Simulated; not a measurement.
## Localised basis functions on Σ3 (112)[1-10] symmetric tilt boundary in MgSe (144 atoms)

Aim: test how closely localised support functions follow the reference on Σ3 (112)[1-10] symmetric tilt boundary in MgSe (144 atoms), and at what cost. A setting counts as converged where the r.m.s. difference of forces stays under 1 % of the r.m.s. force.

Program: an electronic-structure code. Level of theory: Kohn-Sham DFT, PBE, PAW (set soft_2, large core), plane waves. Results are calculated unless marked as measured.

## (1) Set-up

The cell holds 144 atoms: 72 Mg and 72 Se. Its edges and angles: a = 12.495 Å, b = 10.202 Å, c = 28.855 Å, α = 90.0°, β = 90.0°, γ = 90.0°. It derives from MgSe (zinc-blende). Zinc-blende MgSe (a = 5.89 Å); two grains mirrored in (112), tilt axis [1-10], misorientation 70.53 deg; 3 x 1 boundary periods, 2 lattice periods a grain, two boundaries a cell, upper grain shifted by [0, 0.17] of the boundary cell and opened by 0 Å, no atom removed; not relaxed, displaced by a Gaussian of 0.02 Å. Regions: lower grain, 72 atoms (36 Mg and 36 Se); upper grain, 72 atoms (36 Mg and 36 Se).

Limits known from the start: The host structure and its lattice constant were typed by rule, without a check against the phase diagram. Sampling is at Γ alone, for a cell whose shortest periodic width is 10 Å.

## (2) Plane-wave single point

This run is the reference for what follows, at a cutoff of 420 eV.

input.yaml reads:

```yaml
crystal:
  lattice:
    - [12.49458, 0.0, 0.0]
    - [0.0, 10.20178, 0.0]
    - [0.0, 0.0, 28.85499]
  atoms:
    - { symbol: Mg, position: [0.83338, 0.66459, 0.04109] }
    - { symbol: Se, position: [0.83314, 0.75226, 0.12529] }
    - { symbol: Mg, position: [0.50173, 0.66577, 0.04124] }
    - { symbol: Se, position: [0.49788, 0.75067, 0.12443] }
    - { symbol: Mg, position: [0.6665, 0.00212, 0.00081] }
    - { symbol: Se, position: [0.66548, 0.08442, 0.08345] }
    - { symbol: Mg, position: [0.66678, 0.33666, 0.08303] }
    - { symbol: Se, position: [0.6654, 0.41533, 0.1673] }
    - { symbol: Mg, position: [0.66807, 0.66641, 0.16706] }
    - { symbol: Se, position: [0.669, 0.75332, 0.24961] }
    - { symbol: Mg, position: [0.83299, 9.0e-05, 0.1252] }
    - { symbol: Se, position: [0.83709, 0.08147, 0.20813] }
    - { symbol: Mg, position: [0.83172, 0.3334, 0.20794] }
    - { symbol: Se, position: [0.83542, 0.41725, 0.29175] }
    - { symbol: Mg, position: [0.83256, 0.66786, 0.29136] }
    - { symbol: Se, position: [0.83127, 0.74936, 0.37412] }
    - { symbol: Mg, position: [0.16661, 0.66649, 0.04332] }
    - { symbol: Se, position: [0.16487, 0.75294, 0.12487] }
    - { symbol: Mg, position: [0.33437, 0.00081, 0.9998] }
    - { symbol: Se, position: [0.33369, 0.0857, 0.08295] }
    - { symbol: Mg, position: [0.33287, 0.33252, 0.08421] }
    - { symbol: Se, position: [0.32933, 0.41739, 0.16679] }
    - { symbol: Mg, position: [0.33278, 0.66744, 0.16741] }
    - { symbol: Se, position: [0.33117, 0.75021, 0.24897] }
    - { symbol: Mg, position: [0.50131, 0.00141, 0.12384] }
    - { symbol: Se, position: [0.50062, 0.08512, 0.20802] }
    - { symbol: Mg, position: [0.50086, 0.33386, 0.20823] }
    - { symbol: Se, position: [0.49595, 0.41923, 0.2917] }
    - { symbol: Mg, position: [0.5008, 0.66972, 0.29069] }
    - { symbol: Se, position: [0.49878, 0.75083, 0.37651] }
    - { symbol: Mg, position: [0.66601, 0.00153, 0.24867] }
    - { symbol: Se, position: [0.66552, 0.08524, 0.33492] }
    [... 106 atom lines left out ...]
    - { symbol: Mg, position: [0.99918, 0.83432, 0.58323] }
    - { symbol: Se, position: [0.99715, 0.91886, 0.49935] }
    - { symbol: Mg, position: [0.16511, 0.1703, 0.62592] }
    - { symbol: Se, position: [0.16664, 0.25215, 0.54291] }
    - { symbol: Mg, position: [0.16617, 0.50069, 0.54161] }
    - { symbol: Se, position: [0.16609, 0.58816, 0.95839] }
kpoints:
  mp_grid: { grid: [1, 1, 1] }
hamiltonian:
  xc: pbe
  pseudopotentials: { kind: paw, core: large }
scf:
  occupations: { method: fermi_dirac, width: 0.025 }
output:
  forces: true
  stress: true
  populations: intrinsic
  dos:
    method: { smearing: { sigma: 0.15 } }
    de: 0.1
    projected:
      site_lists:
        Mg: [Mg]
        Se: [Se]
        lower_grain: [0, 1, 2, 3, 4, 5, 6, 7, 8, 9, 10, 11, 12, 13, 14, 15, 16, 17, 18, 19, 20, 21, 22, 23, 24, 25, 26, 27, 28, 29, 30, 31, 32, 33, 34, 35, 36, 37, 38, 39, 40, 41, 42, 43, 44, 45, 46, 47, 48, 49, 50, 51, 52, 53, 54, 55, 56, 57, 58, 59, 60, 61, 62, 63, 64, 65, 66, 67, 68, 69, 70, 71]
        upper_grain: [72, 73, 74, 75, 76, 77, 78, 79, 80, 81, 82, 83, 84, 85, 86, 87, 88, 89, 90, 91, 92, 93, 94, 95, 96, 97, 98, 99, 100, 101, 102, 103, 104, 105, 106, 107, 108, 109, 110, 111, 112, 113, 114, 115, 116, 117, 118, 119, 120, 121, 122, 123, 124, 125, 126, 127, 128, 129, 130, 131, 132, 133, 134, 135, 136, 137, 138, 139, 140, 141, 142, 143]
  eigenvalues: true
  write_density: true
  write_potential: true
  volumetric_format: npy
  elf: true
```

Started as:

```bash
$ dft run input.yaml --threads 8 --pin off --max-ram 15872MiB --backend cpu --events-out ev --progress --plain --runs-dir out
```

Numbers of over 12 decimals in the logs are rounded to 6 here.

The log of the run:

```text
Engine: dft, aarch64-unknown-linux-gnu
Pseudopotentials: kind: paw
Pseudopotential: Mg, paw, valence charge 10, recommended cutoff 420 eV (normal), Mg.paw
Pseudopotential: Se, paw, valence charge 6, recommended cutoff 420 eV (normal), Se.paw#standard-large-core
[... 5 lines on functional and potentials left out ...]
Crystal: 144 atoms, lattice volume = 3678.058 Å³
Basis set: ecut = 420 eV, 71667 PW (Γ), exchange–correlation on 180×144×400 points (8 copies of the dense FFT grid, shifted against one another)
Bands: 720, of which v1, the nominal top of the filled ones, is band 576 counted from 1 (575 counted from 0)
Symmetry: 1 space group operations
Space group: P1 (ITA 1), of the structure as read, at distance tolerance 1.5e-4 Å
k-points: 1
[... 5 lines on functional and potentials left out ...]
Initial density: superposition of atomic densities (chi_scale 0.1, normalization cell, long waves kept (reshape's long-wave potential 0.26 eV rms))
Initial wavefunctions: pseudopotential atomic-orbital guess
Functional: x = pbe(κ = 0.804, μ = 0.219515), c = pbe(β = 0.066725)
SCF iter   1: F=—  HF=-324299.247661 eV  |F-HF|=—  |Δ(HF+E_count)|=         —  Δρ=3.48e-2  dr2=1.75e2  ethr=3.10e-3  ⟨swp⟩=9.0  Hψ=3415  notcnv=0  defer=61
preconditioner: auto → Resta (q_TF=auto, 2.248 Å⁻¹)  ε∞=3.5  [insulator: Δε(μ)=0.137 eV  Ē_g=9.244 eV  σ=0.025 eV  W_gap=0.88  n_scr=718 (ndim 8)  ℏωp=14.7 eV  f_vac=0.006  D(μ)=10.35/eV (n_scr^D=22)  ε∞_Penn≈3.5]
SCF iter   2: F=—  HF=-324297.282721 eV  |F-HF|=—  |Δ(HF+E_count)|=    1.96e0  Δρ=2.17e-2  dr2=2.34e2  ethr=3.10e-3  ⟨swp⟩=4.0  Hψ=1356  notcnv=0  defer=131
SCF iter   3: F=—  HF=-324289.184470 eV  |F-HF|=—  |Δ(HF+E_count)|=    8.10e0  Δρ=1.39e-2  dr2=2.97e1  ethr=3.10e-3  ⟨swp⟩=3.0  Hψ=839  notcnv=0  defer=134
SCF iter   4: F=—  HF=-324287.117190 eV  |F-HF|=—  |Δ(HF+E_count)|=    2.07e0  Δρ=6.64e-3  dr2=7.85e0  ethr=2.58e-3  ⟨swp⟩=2.0  Hψ=837  notcnv=0  defer=132
SCF iter   5: F=—  HF=-324287.336383 eV  |F-HF|=—  |Δ(HF+E_count)|=   2.19e-1  Δρ=8.02e-3  dr2=3.35e1  ethr=6.81e-4  ⟨swp⟩=4.0  Hψ=829  notcnv=0  defer=132  recentre
SCF iter   6: F=—  HF=-324286.974857 eV  |F-HF|=—  |Δ(HF+E_count)|=   3.62e-1  Δρ=4.52e-3  dr2=6.10e0  ethr=6.81e-4  ⟨swp⟩=2.0  Hψ=851  notcnv=0  defer=132
SCF iter   7: F=—  HF=-324286.876305 eV  |F-HF|=—  |Δ(HF+E_count)|=   9.86e-2  Δρ=2.15e-3  dr2=1.25e0  ethr=5.30e-4  ⟨swp⟩=2.0  Hψ=668  notcnv=0  defer=132
SCF iter   8: F=—  HF=-324286.884070 eV  |F-HF|=—  |Δ(HF+E_count)|=   7.76e-3  Δρ=2.25e-3  dr2=3.64e0  ethr=1.08e-4  ⟨swp⟩=3.0  Hψ=822  notcnv=0  defer=132  recentre
SCF iter   9: F=—  HF=-324286.842305 eV  |F-HF|=—  |Δ(HF+E_count)|=   4.18e-2  Δρ=8.96e-4  dr2=3.46e-1  ethr=1.08e-4  ⟨swp⟩=2.0  Hψ=591  notcnv=0  defer=132
SCF iter  10: F=—  HF=-324286.836012 eV  |F-HF|=—  |Δ(HF+E_count)|=   6.29e-3  Δρ=5.59e-4  dr2=2.23e-1  ethr=3.00e-5  ⟨swp⟩=2.0  Hψ=838  notcnv=0  defer=132
SCF iter  11: F=—  HF=-324286.833615 eV  |F-HF|=—  |Δ(HF+E_count)|=   2.40e-3  Δρ=2.18e-4  dr2=6.04e-3  ethr=1.94e-5  ⟨swp⟩=2.0  Hψ=642  notcnv=0  defer=132
SCF iter  12: F=—  HF=-324286.833008 eV  |F-HF|=—  |Δ(HF+E_count)|=   6.07e-4  Δρ=8.97e-5  dr2=1.30e-3  ethr=5.24e-7  ⟨swp⟩=2.0  Hψ=818  notcnv=0  defer=132
SCF iter  13: F=—  HF=-324286.832972 eV  |F-HF|=—  |Δ(HF+E_count)|=   3.63e-5  Δρ=5.68e-5  dr2=5.24e-4  ethr=1.13e-7  ⟨swp⟩=3.0  Hψ=873  notcnv=0  defer=132
SCF iter  14: F=—  HF=-324286.832940 eV  |F-HF|=—  |Δ(HF+E_count)|=   3.14e-5  Δρ=2.25e-5  dr2=8.18e-5  ethr=4.55e-8  ⟨swp⟩=2.0  Hψ=624  notcnv=0  defer=132
SCF iter  15: F=—  HF=-324286.832564 eV  |F-HF|=—  |Δ(HF+E_count)|=   3.77e-4  Δρ=9.29e-6  dr2=1.50e-5  ethr=7.10e-9  ⟨swp⟩=2.0  Hψ=1047  notcnv=0  defer=132
SCF iter  16: F=—  HF=-324286.832564 eV  |F-HF|=—  |Δ(HF+E_count)|=   2.01e-7  Δρ=4.37e-6  dr2=2.67e-6  ethr=1.31e-9  ⟨swp⟩=2.0  Hψ=803  notcnv=0  defer=132
SCF iter  17: F=—  HF=-324286.832564 eV  |F-HF|=—  |Δ(HF+E_count)|=   7.72e-8  Δρ=3.11e-6  dr2=1.21e-6  ethr=2.32e-10  ⟨swp⟩=2.0  Hψ=812  notcnv=0  defer=132
SCF iter  18: F=—  HF=-324286.832564 eV  |F-HF|=—  |Δ(HF+E_count)|=   2.81e-8  Δρ=1.30e-6  dr2=3.03e-7  ethr=1.05e-10  ⟨swp⟩=2.0  Hψ=815  notcnv=0  defer=132
SCF iter  19: F=-324286.832563 eV  HF=-324286.832564 eV  |F-HF|=6.39e-8  |Δ(HF+E_count)|=   6.29e-9  Δρ=6.63e-7  dr2=7.31e-8  ethr=8.68e-12  ⟨swp⟩=27.0  Hψ=7291  notcnv=0
SCF 1 converged in 19 iterations: F = -324286.832563 eV  dr2 = 7.31e-8
  greatest PAW one-centre occupation: 1.000 electrons in one spin orbital (limit 2), on the Mg atom at site 60 (counted from 0), in its partial waves of l = 0
SCF converged after 19 iterations
Free energy (F): -324286.832563 eV
Harris-Foulkes:  -324286.832564 eV  (|F-HF|=6.39e-8)
Internal energy: -324286.733131 eV  (E = F + TS)
E sigma→0 (E₀):  -324286.782847 eV
Entropy (-TS):   -0.099433 eV (-0.691 meV/atom)
Fermi energy:    4.935324 eV
--- Per-component energies (eV) ---
  E_band       = -26849.767073
  E_kinetic    = 12914.978392
  E_local      = -141688.130728  (includes V_loc(G=0)·N_el)
  E_nonlocal   = 10696.913022
  E_hartree    = 51272.349646
  E_xc         = -15928.810910
  E_vxc        = -8729.828031  (∫ρ·V_xc dr)
  E_paw        = -179739.121063  (= ΣΔE_a)
  E_vpaw       = -2588.400917  (= ΣTr[D̂ρ^β])
  E_aug_tail   = 0.000006  (compensation charges beyond the density's cutoff)
  E_ewald      = -61814.911495
  E_smearing   = -0.099433  (= −TS)
  E_closure    = -0.000000  (closes the sum)
  Σ components = -324286.832563   (vs F -324286.832563, Δ=0.00e0)
--- Forces (eV/Å), atoms counted from 1 ---
  atom   1  Mg     0.02499245    -0.54432801     1.68730871
  atom   2  Se     0.04240423    -0.08219454    -0.09568272
  atom   3  Mg    -0.08932871    -0.74178903     1.76633363
  atom   4  Se     0.20105415     0.09993700     0.15164033
  atom   5  Mg    -0.02841459     1.19967067     0.42243923
  atom   6  Se     0.23762444     0.10926742    -0.28504677
  atom   7  Mg    -0.02326154     0.30904689    -0.40715440
  atom   8  Se     0.08270575     0.15088366     0.13055700
  atom   9  Mg    -0.17911385    -0.07110062    -0.27339221
  atom  10  Se    -0.21208129    -0.08543636     0.15895874
  atom  11  Mg     0.01671120    -0.01857625    -0.11778881
  atom  12  Se    -0.32266638     0.16414848     0.05602816
  atom  13  Mg     0.11680740    -0.03898835    -0.05487596
  atom  14  Se    -0.32657087    -0.02878672     0.17430690
[...]
atom 143  Mg    -0.02315308     0.63549638     0.74665587
  atom 144  Se     0.15903156    -1.02220126    -2.27529296
  max |Σ_I F_I| component: 1.17e-5 eV/Å
--- Stress (GPa, compression-positive) ---
        4.689148       0.037697       0.032534
        0.037697       3.711082       0.365488
        0.032534       0.365488       3.975982
  P = ⅓ Tr σ = 4.1254 GPa (41.254 kbar)
--- Band table (eV) ---
  k-point 0: bands = ["-71.9562", "-71.9531", "-71.9416", "-71.9404", [... 704 levels ...], "10.1399", "10.1491", "10.1528", "10.1668", "10.1730", "10.1918", "10.1967", "10.2137", "10.2894", "10.3028", "10.3174", "10.3308"]
--- intrinsic populations: 144 sites ---
  site symbol       q [e]
     0     Mg      8.5840
     1     Se      7.3861
     2     Mg      8.5795
[...]
143     Se      7.3437
  spilling = 0.000000 (of n_electrons = 1152.000000)
```

Elapsed: 88 s, on 8 threads of Arm Neoverse V2, shared host; peak memory 5.8 GiB.

The program notes that potentials were chosen by core size.

The run gave:

```
free energy                             : -324286.8326 eV
free energy per atom                    : -2251.9919 eV/atom
SCF cycles                              : 19
pressure                                : 4.125 GPa
r.m.s. force component                  : 0.5528 eV/Å
longest force                           : 3.172 eV/Å
Fermi energy                            : 4.935 eV
levels partly filled by over 2 per cent : 7
```

The r.m.s. force component of 0.55 eV/Å sets the scale for the differences below.

## (3) Support functions low

With localised support functions most steps grow linearly with size, though the diagonalisation grows faster unless the density matrix is cut; this run measures error and cost at this size.

This step: Kohn-Sham DFT, PBE, PAW (set soft_2, large core), localised support functions (low).

input.yaml, the sections that differ from step 2:

```yaml
scf:
  occupations: { method: fermi_dirac, width: 0.025 }
  eigensolver: { kind: { support_functions: { accuracy: low } } }
  mixing: { beta: 0.2 }
  max_iter: 150
output:
  forces: true
  eigenvalues: true
# crystal, kpoints, hamiltonian: as in step 2
```

The log of the run:

```text
Warning: scf.eigensolver.kind.support_functions: disabling space-group detection — the functions' gradient is summed over unrotated k-points, so no spatial operation reduces the k-mesh or symmetrises the density; time reversal is kept, so that k and −k are solved as one point where they differ and the mesh holds both, and exact exchange and, on two spinor components, a DFT+U term hold to it where the run has them: [...]
settings of this run that can trade accuracy for cost: scf.eigensolver.kind.support_functions; scf.eigensolver.kind.support_functions.accuracy: low [...]
[...]
Crystal: 144 atoms, lattice volume = 3678.058 Å³
Basis set: ecut = 420 eV, 71667 PW (Γ), exchange–correlation on 180×144×400 points (8 copies of the dense FFT grid, shifted against one another)
Bands: 692, of which v1, the nominal top of the filled ones, is band 576 counted from 1 (575 counted from 0)
Symmetry: 1 space group operations
k-points: 1
[...]
SCF iter   1: F=—  HF=-324251.634620 eV  |F-HF|=—  |Δ(HF+E_count)|=         —  Δρ=3.75e-2  dr2=1.59e2  ethr=1.00e-1
[...]
SCF iter  16: F=—  HF=-324286.912413 eV  |F-HF|=—  |Δ(HF+E_count)|=   7.05e-4  Δρ=4.10e-5  dr2=3.86e-5  ethr=1.25e-8  κ⁻¹=2.3e-5(r=7)
SCF iter  17: F=-324286.913021 eV  HF=-324286.913020 eV  |F-HF|=6.41e-7  |Δ(HF+E_count)|=   6.08e-4  Δρ=7.65e-6  dr2=3.45e-6  ethr=3.35e-9
SCF 1 converged in 17 iterations: F = -324286.927668 eV  dr2 = 3.45e-6
[...]
SCF converged after 17 iterations
Stability not checked: this state was not tested for a lower state beside it, because the mixer in use, unlike msr1, does not test its closes by its own steps (another_mixer; see scf.mixing.algorithm and scf.lower_state_search)
Free energy (F): -324286.927668 eV
[...]
Internal energy: -324286.828428 eV  (E = F + TS)
E sigma→0 (E₀):  -324286.878048 eV
Entropy (-TS):   -0.099241 eV (-0.689 meV/atom)
Fermi energy:    4.935309 eV
[...]
Σ components = -324286.927668   (vs F -324286.927668, Δ=0.00e0)
--- Forces (eV/Å), atoms counted from 1 ---
  atom   1  Mg     0.02501703    -0.54424234     1.68705119
  atom   2  Se     0.04233199    -0.08247118    -0.09580499
  atom   3  Mg    -0.08927413    -0.74166338     1.76619719
  atom   4  Se     0.20114826     0.09971965     0.15169052
[...]
atom 144  Se     0.15913852    -1.02236101    -2.27503032
  max |Σ_I F_I| component: 2.32e-2 eV/Å
--- Band table (eV) ---
[...]
```

Elapsed: 2.1 min, on 8 threads; peak memory 5.6 GiB.

The program notes that the band table was not solved further than the SCF left it and it switched symmetry off.

Keys that differ from the reference: support_functions.accuracy = "low", scf.max_iter = 150 and scf.mixing.beta = 0.2.

Forces differ from the reference by 0.22 meV/Å r.m.s., 0.040 % of their size, well within a tolerance of 1 %; the energy by -0.66 meV/atom. It took 2.1 min and 17 cycles; the reference's time can't be set against it, since the two runs asked for unlike analyses.

## (4) Support functions medium

The cell is solved in localised support functions.

This step: Kohn-Sham DFT, PBE, PAW (set soft_2, large core), localised support functions (medium).

input.yaml, as its differences from that of step 3:

```diff
@@ -14,3 +14,3 @@
   occupations: { method: fermi_dirac, width: 0.025 }
-  eigensolver: { kind: { support_functions: { accuracy: low } } }
+  eigensolver: { kind: { support_functions: { accuracy: medium } } }
   mixing: { beta: 0.2 }
```

The log of the run:

```text
[...]
Crystal: 144 atoms, lattice volume = 3678.058 Å³
Basis set: ecut = 420 eV, 71667 PW (Γ), exchange–correlation on 180×144×400 points (8 copies of the dense FFT grid, shifted against one another)
Bands: 692, of which v1, the nominal top of the filled ones, is band 576 counted from 1 (575 counted from 0)
Symmetry: 1 space group operations
k-points: 1
[...]
SCF iter   1: F=—  HF=-324251.634620 eV  |F-HF|=—  |Δ(HF+E_count)|=         —  Δρ=3.75e-2  dr2=1.59e2  ethr=1.00e-1
[...]
SCF iter  17: F=—  HF=-324286.913020 eV  |F-HF|=—  |Δ(HF+E_count)|=   6.08e-4  Δρ=7.65e-6  dr2=3.45e-6  ethr=3.35e-9  κ⁻¹=6.1e-6(r=7)
SCF iter  18: F=-324286.913579 eV  HF=-324286.913579 eV  |F-HF|=7.44e-7  |Δ(HF+E_count)|=   5.58e-4  Δρ=6.02e-6  dr2=2.17e-6  ethr=3.00e-10
SCF 1 converged in 18 iterations: F = -324286.927695 eV  dr2 = 2.17e-6
[...]
SCF converged after 18 iterations
[...]
Free energy (F): -324286.927695 eV
[...]
Internal energy: -324286.828443 eV  (E = F + TS)
E sigma→0 (E₀):  -324286.878069 eV
Entropy (-TS):   -0.099252 eV (-0.689 meV/atom)
Fermi energy:    4.935301 eV
[...]
Σ components = -324286.927695   (vs F -324286.927695, Δ=0.00e0)
--- Forces (eV/Å), atoms counted from 1 ---
  atom   1  Mg     0.02502053    -0.54420554     1.68713062
  atom   2  Se     0.04232787    -0.08248664    -0.09584207
  atom   3  Mg    -0.08928852    -0.74164421     1.76624952
  atom   4  Se     0.20114728     0.09970677     0.15165650
[...]
atom 144  Se     0.15913082    -1.02231456    -2.27498800
  max |Σ_I F_I| component: 2.32e-2 eV/Å
--- Band table (eV) ---
[...]
```

The job ended after 2.2 min (8 threads; peak memory 5.6 GiB; 17 min of CPU time).

Keys that differ from the reference: support_functions.accuracy = "medium", scf.max_iter = 150 and scf.mixing.beta = 0.2.

Forces differ from the reference by 0.22 meV/Å r.m.s., 0.039 % of their size, well within a tolerance of 1 %; the energy by -0.66 meV/atom. It took 2.2 min and 18 cycles; the reference's time can't be set against it, since the two runs asked for unlike analyses.

## (5) Support functions medium, radius 3.52 Å

The radius confines each support function; a larger one gives more freedom and more work per atom.

input.yaml, the sections that differ from step 4:

```yaml
scf:
  occupations: { method: fermi_dirac, width: 0.025 }
  eigensolver: { kind: { support_functions: { accuracy: medium, radius: 3.52 } } }
  mixing: { beta: 0.2 }
  max_iter: 150
# crystal, kpoints, hamiltonian, output: as in step 4
```

The log of the run:

```text
Warning: scf.eigensolver.kind.support_functions: disabling space-group detection — the functions' gradient is summed over unrotated k-points, so no spatial operation reduces the k-mesh or symmetrises the density; time reversal is kept, so that k and −k are solved as one point where they differ and the mesh holds both, and exact exchange and, on two spinor components, a DFT+U term hold to it where the run has them: [...]
settings of this run that can trade accuracy for cost: scf.eigensolver.kind.support_functions [...]
Engine: dft, aarch64-unknown-linux-gnu
Pseudopotentials: kind: paw
Pseudopotential: Mg, paw, valence charge 10, recommended cutoff 420 eV (normal), Mg.paw
Pseudopotential: Se, paw, valence charge 6, recommended cutoff 420 eV (normal), Se.paw#standard-large-core
[... 5 lines on functional and potentials left out ...]
Error: SCF: the radius of support functions is under 4.18 Å, the least for these sites at the functions' level (scf.eigensolver.kind.support_functions.accuracy). Use scf.eigensolver.kind: auto, or type scf.eigensolver.kind.support_functions.radius at least as long, [...]
```

The job ended after 0.74 s (8 threads; peak memory 0.34 GiB).

The program refuses radii under 4.18 Å for these atoms at this level.

(Part 1 of 2 ends here.)

[Logs are printed without paths, hosts, clocks, repeated set-up lines and the standing remarks that a program may print on its own settings, such as how far it seeks lower states.]

[Hosts, paths, dates, database ids (printed as entryN), source tags and the programs' standing remarks are cut or masked in the printed files.]
